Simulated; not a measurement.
# 1T-VClI bilayer (AB) in a perpendicular field

Wanted: the out-of-plane response of the 1T-VClI bilayer (AB). A positive field points along +c.

Main program and level: unnamed code; plane-wave DFT, PBE+U-D3(BJ), built-in PAW.

## 1. Set-up

The cell holds 6 atoms: 2 I, 2 V and 2 Cl. Cell: a = 3.783 Å, b = 3.783 Å, c = 49.611 Å, α = 90.0°, β = 90.0°, γ = 120.0°. Regions: layer 1: 1T-VClI, 3 atoms (1 I, 1 V and 1 Cl); layer 2: 1T-VClI, 3 atoms (1 I, 1 V and 1 Cl). Vacuum lies along c.

Coordinates:

```cif
data_structure
_symmetry_space_group_name_H-M 'P 1'
_symmetry_Int_Tables_number 1
_cell_length_a 3.7826
_cell_length_b 3.7826
_cell_length_c 49.6111
_cell_angle_alpha 90.000
_cell_angle_beta 90.000
_cell_angle_gamma 120.000
_cell_volume 614.73
loop_
_atom_site_label
_atom_site_type_symbol
_atom_site_fract_x
_atom_site_fract_y
_atom_site_fract_z
_atom_site_occupancy
I1 I 0.66667 0.33333 0.40616 1
V2 V 0.00000 0.00000 0.44349 1
Cl3 Cl 0.33333 0.66667 0.46775 1
I4 I 0.00000 0.00000 0.53225 1
V5 V 0.33333 0.66667 0.56958 1
Cl6 Cl 0.66667 0.33333 0.59384 1
```

## 2. Relaxing the slab

The starting cell is a guess, so the in-plane lattice and the atoms are relaxed first, with the slab cut off from its images along the normal.

input.yaml

```yaml
crystal:
  lattice:
    - [3.7825655, 0.0, 0.0]
    - [-1.89128275, 3.2757978145, 0.0]
    - [0.0, 0.0, 49.6111348629]
  atoms:
    - { symbol: I, position: [0.6666666667, 0.3333333333, 0.4061588201] }
    - { symbol: V, position: [0.0, 0.0, 0.443491658], spin: 1.0 }
    - { symbol: Cl, position: [0.3333333333, 0.6666666667, 0.4677491756] }
    - { symbol: I, position: [0.0, 0.0, 0.5322508244] }
    - { symbol: V, position: [0.3333333333, 0.6666666667, 0.5695836623], spin: -1.0 }
    - { symbol: Cl, position: [0.6666666667, 0.3333333333, 0.5938411799] }
  periodic: [true, true, false]
magnetization:
  spin_polarized: true
kpoints:
  mp_grid: { grid: [12, 12, 1] }
hamiltonian:
  xc: pbe
  dispersion: d3bj
  hubbard: { sites: [{ species: V, l: d, u_eff: 3.0 }] }
scf:
  occupations: { method: fermi_dirac, width: 0.05 }
  convergence: { dr2_threshold: 1.0e-09 }
relax:
  f_tol: 0.004
  max_steps: 90
  cell: {}
output:
  write_potential: true
  write_density: true
  volumetric_format: npy
```

The run is started by

```
$ dft run input.yaml --threads 4 --pin off --max-ram 6144MiB --backend cpu --events-out ev --progress --plain --runs-dir out
```

Numbers of over 12 decimals in the logs are rounded to 6 here.

The log of the run:

```text
Warning: relax.cell: scf.convergence.dr2_threshold = 1e-9 eV is looser than the 1.60892446929e-10 eV advised for a relaxation that steers and ends on the stress (1e-10 eV for each atom of the cell: 6, times the square of relax.cell.stress_2d_tol = 0.05 N/m over 19.3 Å (the atoms' height at the walk's start and 5 Å past either face), 2.589e-2 GPa, over a crystal's default 0.05). What an SCF threshold leaves in a stress goes as its square root, and in the free energy as the threshold itself, and one threshold admits the most on a small cell: [figures from the program's tests cut] Set scf.convergence.dr2_threshold to 1.60892446929e-10 eV or tighter. [rest of the remark cut]
I: projections on atomic orbitals take those of the free atom [Kr] 4d10 5s2 5p5, of charge +0.00 (hamiltonian.pseudopotentials.projection_atoms); the dataset's partial waves leave at most 9.4e-6 of an orbital's norm unspanned inside its sphere
V: projections on atomic orbitals take those of the free atom [Ne] 3s2 3p6 3d3 4s2, of charge +0.00 (hamiltonian.pseudopotentials.projection_atoms); the dataset's partial waves leave at most 5.8e-7 of an orbital's norm unspanned inside its sphere
Cl: projections on atomic orbitals take those of the free atom [Ne] 3s2 3p5, of charge +0.00 (hamiltonian.pseudopotentials.projection_atoms); the dataset's partial waves leave at most 2.1e-7 of an orbital's norm unspanned inside its sphere
Engine: dft, aarch64-unknown-linux-gnu
Pseudopotentials: kind: paw
Pseudopotential: I, paw, valence charge 17, recommended cutoff 420 eV (normal), I.paw
Pseudopotential: V, paw, valence charge 13, recommended cutoff 420 eV (normal), V.paw
Pseudopotential: Cl, paw, valence charge 7, recommended cutoff 420 eV (normal), Cl.paw
Functional definition: PBE
  parameter kappa = 0.804
  parameter beta = 0.066725
  exchange = pbe_x(kappa = kappa, mu = beta*pi^2/3)
  correlation = pbe_c(beta = beta)
Crystal: 6 atoms, lattice volume = 614.728 Å³
Basis set: ecut = 420 eV, 12081 PW (Γ), exchange–correlation on 54×54×720 points (8 copies of the dense FFT grid, shifted against one another)
Bands: 46, of which v1, the nominal top of the filled ones, is band 37 counted from 1 (36 counted from 0)
Symmetry: 6 space group operations
Space group: P3m1 (ITA 156), of the structure as read, at distance tolerance 8.5e-5 Å
Magnetic group: BNS 156.49 (UNI 1279), of the structure as read, at distance tolerance 8.5e-5 Å
k-points: 19 of 144 (time reversal used)
Non-local potential: I, projectors of the file, l = 0: 2, l = 1: 2, l = 2: 2, l = 3: 2
Non-local potential: V, projectors of the file, l = 0: 3, l = 1: 2, l = 2: 3, l = 3: 1
Non-local potential: Cl, projectors of the file, l = 0: 2, l = 1: 2, l = 2: 2
PAW form: soft (Blöchl's): semilocal exchange-correlation on the pseudo side does not see the compensation charge
PAW one-centre angular grid: I, 590 points (default); XC on 64 Gauss nodes
PAW one-centre angular grid: V, 590 points (default); XC on 64 Gauss nodes
PAW one-centre angular grid: Cl, 110 points (default); XC on 64 Gauss nodes
Initial density: superposition of atomic densities (neutral atoms: chi_scale 0, normalization atom)
Starting moments: Σ|m| = 2 μB on 2 of 6 sites
Starting magnetic order: compensated ferrimagnet; no operation exchanges its spin sublattices
Initial wavefunctions: pseudopotential atomic-orbital guess
Functional: x = pbe(κ = 0.804, μ = 0.219515), c = pbe(β = 0.066725)
SCF iter   1: F=—  HF=-23008.208550 eV  |F-HF|=—  |Δ(HF+E_count)|=         —  Δρ=3.28e-2 (↑3.28e-2 ↓3.28e-2)  dr2=3.77e0  dr2_m=5.54e0  M=-0.000 μB ∫|m|=6.101 μB  β_m=1.00  ethr=3.10e-3  ⟨swp⟩=20.3  Hψ=11447  notcnv=0
preconditioner: auto → Resta (q_TF=auto, 1.917 Å⁻¹)  ε∞=2.4  [insulator: Δε(μ)=0.313 eV  Ē_g=7.901 eV  σ=0.050 eV  W_gap=0.89  n_scr=30 (ndim 8)  ℏωp=9.2 eV  f_vac=0.736  D(μ)=0.54/eV (n_scr^D=6)  ε∞_Penn≈2.4  vacuum switching on, ρ_ref=4.5e-3 e/Å³]
spin=Collinear: Resta preconditioning applied to the charge; magnetization (m = ρ↑ − ρ↓) channel mixes plain (no charge-response kernel on spin).
SCF iter   2: F=—  HF=-23010.575709 eV  |F-HF|=—  |Δ(HF+E_count)|=    2.37e0  Δρ=6.64e-3 (↑6.64e-3 ↓6.63e-3)  dr2=5.38e-1  dr2_m=3.10e-2  M=0.003 μB ∫|m|=6.280 μB  β_m=1.00  ethr=3.10e-3  ⟨swp⟩=4.9  Hψ=4418  notcnv=0
SCF iter   3: F=—  HF=-23012.038897 eV  |F-HF|=—  |Δ(HF+E_count)|=    1.46e0  Δρ=4.82e-3 (↑4.81e-3 ↓4.82e-3)  dr2=2.28e-1  dr2_m=1.20e-2  M=0.000 μB ∫|m|=6.378 μB  β_m=1.00  ethr=7.27e-4  ⟨swp⟩=3.5  Hψ=3283  notcnv=0  defer=54
SCF iter   4: F=—  HF=-23012.776663 eV  |F-HF|=—  |Δ(HF+E_count)|=   7.38e-1  Δρ=7.64e-4 (↑7.54e-4 ↓7.64e-4)  dr2=1.93e-2  dr2_m=2.35e-4  M=-0.000 μB ∫|m|=6.398 μB  β_m=1.00  ethr=3.08e-4  ⟨swp⟩=4.8  Hψ=3562  notcnv=0  defer=54
SCF iter   5: F=—  HF=-23013.175922 eV  |F-HF|=—  |Δ(HF+E_count)|=   3.99e-1  Δρ=7.51e-4 (↑7.46e-4 ↓7.51e-4)  dr2=6.17e-3  dr2_m=4.48e-4  M=0.000 μB ∫|m|=6.390 μB  β_m=1.00  ethr=2.61e-5  ⟨swp⟩=3.0  Hψ=4140  notcnv=0  defer=61
SCF iter   6: F=—  HF=-23013.378544 eV  |F-HF|=—  |Δ(HF+E_count)|=   2.03e-1  Δρ=2.50e-4 (↑2.43e-4 ↓2.50e-4)  dr2=1.41e-3  dr2_m=8.70e-5  M=0.000 μB ∫|m|=6.383 μB  β_m=1.00  ethr=8.34e-6  ⟨swp⟩=2.8  Hψ=3676  notcnv=0  defer=65
SCF iter   7: F=—  HF=-23013.482900 eV  |F-HF|=—  |Δ(HF+E_count)|=   1.04e-1  Δρ=1.24e-4 (↑1.24e-4 ↓1.18e-4)  dr2=2.06e-4  dr2_m=3.73e-5  M=0.000 μB ∫|m|=6.379 μB  β_m=0.30  ethr=1.91e-6  ⟨swp⟩=3.0  Hψ=3861  notcnv=0  defer=65
Mixer restart at iter 7: flushing history
spin-set hold released at iteration 7 (site moments contracting): the magnetisation degrees of freedom join the quasi-Newton model from the next iteration; the mixer history was flushed
SCF iter   8: F=—  HF=-23013.536508 eV  |F-HF|=—  |Δ(HF+E_count)|=   5.36e-2  Δρ=1.47e-4 (↑1.47e-4 ↓1.46e-4)  dr2=2.64e-4  dr2_m=7.54e-5  M=0.000 μB ∫|m|=6.375 μB  β_m=0.65  ethr=2.79e-7  ⟨swp⟩=3.8  Hψ=3953  notcnv=0  defer=63
SCF iter   9: F=—  HF=-23013.591383 eV  |F-HF|=—  |Δ(HF+E_count)|=   5.49e-2  Δρ=1.20e-4 (↑1.20e-4 ↓1.11e-4)  dr2=7.34e-4  dr2_m=3.72e-5  M=0.000 μB ∫|m|=6.362 μB  β_m=0.62  ethr=2.79e-7  ⟨swp⟩=4.1  Hψ=4495  notcnv=0  defer=65
Mixer restart at iter 9: flushing history
SCF iter  10: F=—  HF=-23011.261914 eV  |F-HF|=—  |Δ(HF+E_count)|=         —  Δρ=2.70e-4 (↑2.62e-4 ↓2.70e-4)  dr2=9.58e-4  dr2_m=1.75e-4  M=0.000 μB ∫|m|=6.386 μB  β_m=1.00  ethr=2.79e-7  ⟨swp⟩=5.7  Hψ=5333  notcnv=0  defer=63
Mixer restart at iter 10: flushing history
[...]
Mixer restart at iter 5: flushing history
spin-set hold released at iteration 5 (site moments contracting): the magnetisation degrees of freedom join the quasi-Newton model from the next iteration; the mixer history was flushed
SCF iter   6: F=—  HF=-23013.523775 eV  |F-HF|=—  |Δ(HF+E_count)|=   2.16e-1  Δρ=5.04e-4 (↑5.03e-4 ↓5.04e-4)  dr2=3.01e-3  dr2_m=3.24e-4  M=0.000 μB ∫|m|=6.431 μB  β_m=0.65  ethr=6.04e-6  ⟨swp⟩=2.8  Hψ=3625  notcnv=0  defer=62
SCF iter   7: F=—  HF=-23013.742836 eV  |F-HF|=—  |Δ(HF+E_count)|=   2.19e-1  Δρ=1.96e-4 (↑1.96e-4 ↓1.64e-4)  dr2=6.89e-4  dr2_m=6.54e-5  M=0.000 μB ∫|m|=6.400 μB  β_m=0.70  ethr=4.07e-6  ⟨swp⟩=3.8  Hψ=4441  notcnv=0  defer=63
SCF iter   8: F=—  HF=-23013.743085 eV  |F-HF|=—  |Δ(HF+E_count)|=   2.49e-4  Δρ=1.86e-4 (↑1.86e-4 ↓1.07e-4)  dr2=6.15e-4  dr2_m=4.79e-5  M=0.000 μB ∫|m|=6.398 μB  β_m=0.61  ethr=9.31e-7  ⟨swp⟩=3.1  Hψ=3854  notcnv=0  defer=61
SCF iter   9: F=—  HF=-23013.743017 eV  |F-HF|=—  |Δ(HF+E_count)|=   6.87e-5  Δρ=5.53e-5 (↑5.53e-5 ↓5.05e-5)  dr2=3.28e-5  dr2_m=9.94e-6  M=0.000 μB ∫|m|=6.393 μB  β_m=0.80  ethr=8.31e-7  ⟨swp⟩=2.7  Hψ=2991  notcnv=0  defer=61
SCF iter  10: F=—  HF=-23013.743066 eV  |F-HF|=—  |Δ(HF+E_count)|=   4.91e-5  Δρ=2.52e-5 (↑2.22e-5 ↓2.52e-5)  dr2=1.53e-5  dr2_m=1.75e-6  M=0.000 μB ∫|m|=6.390 μB  β_m=0.86  ethr=4.44e-8  ⟨swp⟩=3.2  Hψ=3651  notcnv=0  defer=61
SCF iter  11: F=—  HF=-23013.743072 eV  |F-HF|=—  |Δ(HF+E_count)|=   6.34e-6  Δρ=1.27e-5 (↑1.24e-5 ↓1.27e-5)  dr2=5.99e-6  dr2_m=3.77e-7  M=0.000 μB ∫|m|=6.388 μB  β_m=0.89  ethr=2.07e-8  ⟨swp⟩=3.0  Hψ=3498  notcnv=0  defer=61
SCF iter  12: F=—  HF=-23013.743073 eV  |F-HF|=—  |Δ(HF+E_count)|=   1.36e-6  Δρ=7.30e-6 (↑5.19e-6 ↓7.30e-6)  dr2=7.41e-7  dr2_m=7.01e-8  M=0.000 μB ∫|m|=6.388 μB  β_m=0.83  ethr=8.10e-9  ⟨swp⟩=2.9  Hψ=3551  notcnv=0  defer=61
SCF iter  13: F=—  HF=-23013.743074 eV  |F-HF|=—  |Δ(HF+E_count)|=   1.60e-7  Δρ=3.19e-6 (↑2.22e-6 ↓3.19e-6)  dr2=2.41e-7  dr2_m=1.51e-8  M=0.000 μB ∫|m|=6.388 μB  β_m=0.77  ethr=1.00e-9  ⟨swp⟩=3.0  Hψ=3679  notcnv=0  defer=61
SCF iter  14: F=—  HF=-23013.743074 eV  |F-HF|=—  |Δ(HF+E_count)|=   1.73e-8  Δρ=1.48e-6 (↑9.63e-7 ↓1.48e-6)  dr2=5.09e-8  dr2_m=3.57e-9  M=0.000 μB ∫|m|=6.388 μB  β_m=0.68  ethr=3.26e-10  ⟨swp⟩=3.0  Hψ=3258  notcnv=0  defer=61
SCF iter  15: F=—  HF=-23013.743074 eV  |F-HF|=—  |Δ(HF+E_count)|=   1.26e-9  Δρ=5.67e-7 (↑4.66e-7 ↓5.67e-7)  dr2=4.51e-9  dr2_m=8.01e-10  M=0.000 μB ∫|m|=6.388 μB  β_m=0.74  ethr=6.88e-11  ⟨swp⟩=2.8  Hψ=2853  notcnv=0  defer=61
iter 16 met the thresholds in force, and the SCF goes on: an eigenvalue changes by 0.10 meV, over its tolerance of 0.05 meV (output.eigenvalues, Limitations)
SCF iter  16: F=-23013.743074 eV  HF=-23013.743074 eV  |F-HF|=2.91e-11  |Δ(HF+E_count)|=  8.84e-10  Δρ=1.74e-7 (↑1.57e-7 ↓1.74e-7)  dr2=4.57e-10  dr2_m=9.35e-11  M=0.000 μB ∫|m|=6.388 μB  β_m=0.79  ethr=1.35e-12  ⟨swp⟩=1.9  Hψ=6123  notcnv=0
iter 17 met the thresholds in force, and the SCF goes on: an eigenvalue changes by 0.07 meV, over its tolerance of 0.05 meV (output.eigenvalues, Limitations)
SCF iter  17: F=-23013.743074 eV  HF=-23013.743074 eV  |F-HF|=3.13e-10  |Δ(HF+E_count)|=  2.66e-10  Δρ=7.07e-8 (↑7.07e-8 ↓4.80e-8)  dr2=1.31e-10  dr2_m=3.23e-12  M=0.000 μB ∫|m|=6.388 μB  β_m=1.00  ethr=1.00e-12  ⟨swp⟩=1.8  Hψ=4889  notcnv=0
Mixer restart at iter 17: flushing history
SCF iter  18: F=-23013.743074 eV  HF=-23013.743074 eV  |F-HF|=1.46e-9  |Δ(HF+E_count)|=  3.97e-10  Δρ=2.31e-7 (↑2.31e-7 ↓1.01e-7)  dr2=1.79e-9  dr2_m=3.24e-11  M=0.000 μB ∫|m|=6.388 μB  β_m=1.00  ethr=1.00e-12  ⟨swp⟩=2.9  Hψ=3332  notcnv=0  defer=61  κ⁻¹=1.0e0(r=1)
SCF iter  19: F=-23013.743074 eV  HF=-23013.743074 eV  |F-HF|=1.20e-10  |Δ(HF+E_count)|=  3.67e-10  Δρ=2.21e-8 (↑2.21e-8 ↓1.80e-8)  dr2=6.72e-11  dr2_m=2.60e-13  M=0.000 μB ∫|m|=6.388 μB  ethr=1.00e-12  ⟨swp⟩=2.0  Hψ=5156  notcnv=0
SCF 1 converged in 19 iterations: F = -23013.743074 eV  dr2 = 6.72e-11
a single-point calculation of the run's input, under the relaxation's own `scf.mixing.negative_modes` where the relaxation goes by `scf.lower_state_search: light` itself or types `scf.max_iter`, was made at the relaxed geometry, from the atoms, in 19 SCF iterations in all. It converged -0.0 meV from the relaxation's final energy, with moments (-0.04, 2.57, -0.01, 0.04, -2.57, 0.01 Bohr magnetons, atom by atom), which does not count as lower, and the relaxation's result stands. No further magnetic order was relaxed to its end, and one can end lower (see `relax.adjacent_minimum`).
SCF converged after 8 iterations
Magnetization: 0.0000 μB (37.0000 up, 37.0000 down)
Absolute magnetization: 6.3886 μB (∫|ρ↑−ρ↓|, with the PAW one-centre terms)
Spin contamination: 3.0401 ħ² per cell (⟨S²⟩ above its minimum at these occupations)
Per-site moments (μB) at R_I (Å): [(-0.042825, 1.170660), (2.568431, 1.062926), (-0.011577, 1.062926), (0.042695, 1.169464), (-2.572608, 1.065571), (0.012104, 1.065571)]
Free energy (F): -23013.743074 eV
Harris-Foulkes:  -23013.743074 eV  (|F-HF|=1.25e-8)
Internal energy: -23013.743074 eV  (E = F + TS)
E sigma→0 (E₀):  -23013.743074 eV
Fermi energy:    -4.626419 eV
--- Per-component energies (eV) ---
  E_band       = -2189.749731
  E_kinetic    = 1366.402823
  E_local      = -329075.874976  (includes V_loc(G=0)·N_el)
  E_nonlocal   = -200.676756
  E_hartree    = 163894.658742
  E_xc         = -726.633616
  E_vxc        = -825.577115  (∫ρ·V_xc dr)
  E_hubbard    = 1.813644  (on-site DFT+U / exact-exchange correction)
  E_vhub       = -7.316804  (the Hubbard potential's part of the band-sum identity)
  E_paw        = -13186.316695  (= ΣΔE_a)
  E_vpaw       = -1236.025610  (= ΣTr[D̂ρ^β])
  E_aug_tail   = 0.000718  (compensation charges beyond the density's cutoff)
  E_ewald      = 154914.482051
  E_disp       = -1.599010  (pairwise vdW)
  E_smearing   = -0.000000  (= −TS)
  E_closure    = 0.000000  (closes the sum)
  Σ components = -23013.743074   (vs F -23013.743074, Δ=0.00e0)
--- Forces (eV/Å), atoms counted from 1 ---
  atom   1  I      0.00000000    -0.00000000     0.00065392
  atom   2  V      0.00000000    -0.00000000    -0.00010888
  atom   3  Cl     0.00000000     0.00000000    -0.00024381
  atom   4  I      0.00000000     0.00000000     0.00082945
  atom   5  V     -0.00000000    -0.00000000    -0.00108023
  atom   6  Cl     0.00000000     0.00000000    -0.00005269
  max |Σ_I F_I| component: 2.24e-6 eV/Å
--- 2D stress c σ (N/m, compression-positive) ---
        0.006068      -0.000000      -0.000000
       -0.000000       0.006068      -0.000000
       -0.000000      -0.000000       0.000000
  P = ½ c Tr σ = 0.0061 N/m
--- Band table (eV; the first three rows and the last of 38) ---
  k-point 0 ↑: bands = [... 33 lower, -6.5259, -6.5259, -6.1232, -6.1232, -2.9009, -2.9009, -2.1983, -1.5640, ... 5 higher]
  k-point 1 ↑: bands = [... 33 lower, -6.5122, -6.4453, -6.4057, -6.1958, -3.0512, -2.9165, -1.9815, -1.6384, ... 5 higher]
  k-point 2 ↑: bands = [... 33 lower, -7.0057, -6.5093, -6.4082, -6.3787, -3.2265, -2.9416, -1.7294, -1.5155, ... 5 higher]
  k-point 18 ↓: bands = [... 33 lower, -7.6680, -6.6192, -6.4168, -6.1107, -2.8379, -2.3343, -1.8907, -1.6552, ... 5 higher]
  the weakly bound empty levels are not read free of the cell's end (hubbard_term)
--- Relaxed structure (7 steps of the walk, 7 accepted, 1 SCFs on fresh bases) ---
  F+E_penalty+E_count = -23013.74307356 eV   max|allowed force component| = 1.080e-3 eV/Å   (the final SCF, on the basis selected at the relaxed cell)
  cell:  # Å, volume = 652.9826 Å³
    - [3.898485, 0, 0]
    - [-1.949243, 3.376187, 0]
    - [0, 0, 49.6111348629]
  atoms:
    - { symbol: I, position: [0.666667, 0.333333, 0.407790] }
    - { symbol: V, position: [-4.1692292699959016e-19, 0, 0.442633] }
    - { symbol: Cl, position: [0.333333, 0.666667, 0.467919] }
    - { symbol: I, position: [4.750743962913717e-19, 0, 0.533230] }
    - { symbol: V, position: [0.333333, 0.666667, 0.567976] }
    - { symbol: Cl, position: [0.666667, 0.333333, 0.593527] }
```

Wall time 5.9 min (4 threads of Arm Neoverse V2, shared host); peak memory 2 GiB.

Step by step:

```
step  energy less that of the first step (eV)  largest force component (eV/Å)  volume (Å³)
   1                                   0.0000                          0.8663       614.73
   2                                  -0.1202                          0.2908       640.37
   3                                  -0.1420                          0.1850       646.59
   4                                  -0.1487                          0.0624       648.70
   5                                  -0.1498                          0.0301       650.32
   6                                  -0.1501                          0.0021       652.73
   7                                  -0.1502                          0.0010       652.98
  8*                                  -0.1517                          0.0011       652.98
  8*                                  -0.1517                          0.0011       652.98
```

Relaxation steps marked * repeat the geometry before them on a plane-wave basis chosen anew for their cell, so energy and pressure can jump there.

Forces are held to the 6 operations that the run works with; a distortion that breaks them can't arise in this run.

```
cell as run  before  after  change
      a (Å)   3.783  3.898  +3.1 %
      b (Å)   3.783  3.898  +3.1 %
```

The atoms that moved most (Å, along periodic axes as changes of fractional coordinates times the final cell, across vacuum about the mean position):

```
atom     dx     dy      dz  length
  I1  0.000  0.000   0.081   0.081
  V5  0.000  0.000  -0.080   0.080
  I4  0.000  0.000   0.049   0.049
  V2  0.000  0.000  -0.043   0.043
 Cl6  0.000  0.000  -0.016   0.016
 Cl3  0.000  0.000   0.008   0.008
```

Final coordinates:

```xyz
6
Lattice="3.8985 0.0000 0.0000 -1.9492 3.3762 0.0000 0.0000 0.0000 49.6111" Properties=species:S:1:pos:R:3
I     1.9492    1.1254   20.2309
V     0.0000    0.0000   21.9595
Cl    0.0000    2.2508   23.2140
I     0.0000    0.0000   26.4541
V     0.0000    2.2508   28.1779
Cl    1.9492    1.1254   29.4456
```

This step gave:

* site moments: -0.04283, 2.568, -0.01158, 0.04269, -2.573, 0.01210 μB
* gap on the k-mesh: 2.721 eV

Site moment by atom:

```
atom  site moment (μB)
  I1             -0.04
  V2              2.57
 Cl3             -0.01
  I4              0.04
  V5             -2.57
 Cl6              0.01
```

The lattice constant a goes from 3.783 to 3.898 Å.

(Part 1 of 4 ends here.)

[Logs are printed without paths, hosts, clocks, repeated set-up lines and the standing remarks that a program may print on its own settings, such as how far it seeks lower states.]

[Hosts, paths, dates, database ids (printed as entryN), source tags and the programs' standing remarks are cut or masked in the printed files.]

[Maps of the electrostatic potential energy from the program leave out the sawtooth potential of an applied field or a dipole correction, so their vacuum need not be flat; planar profiles and work functions include it.]
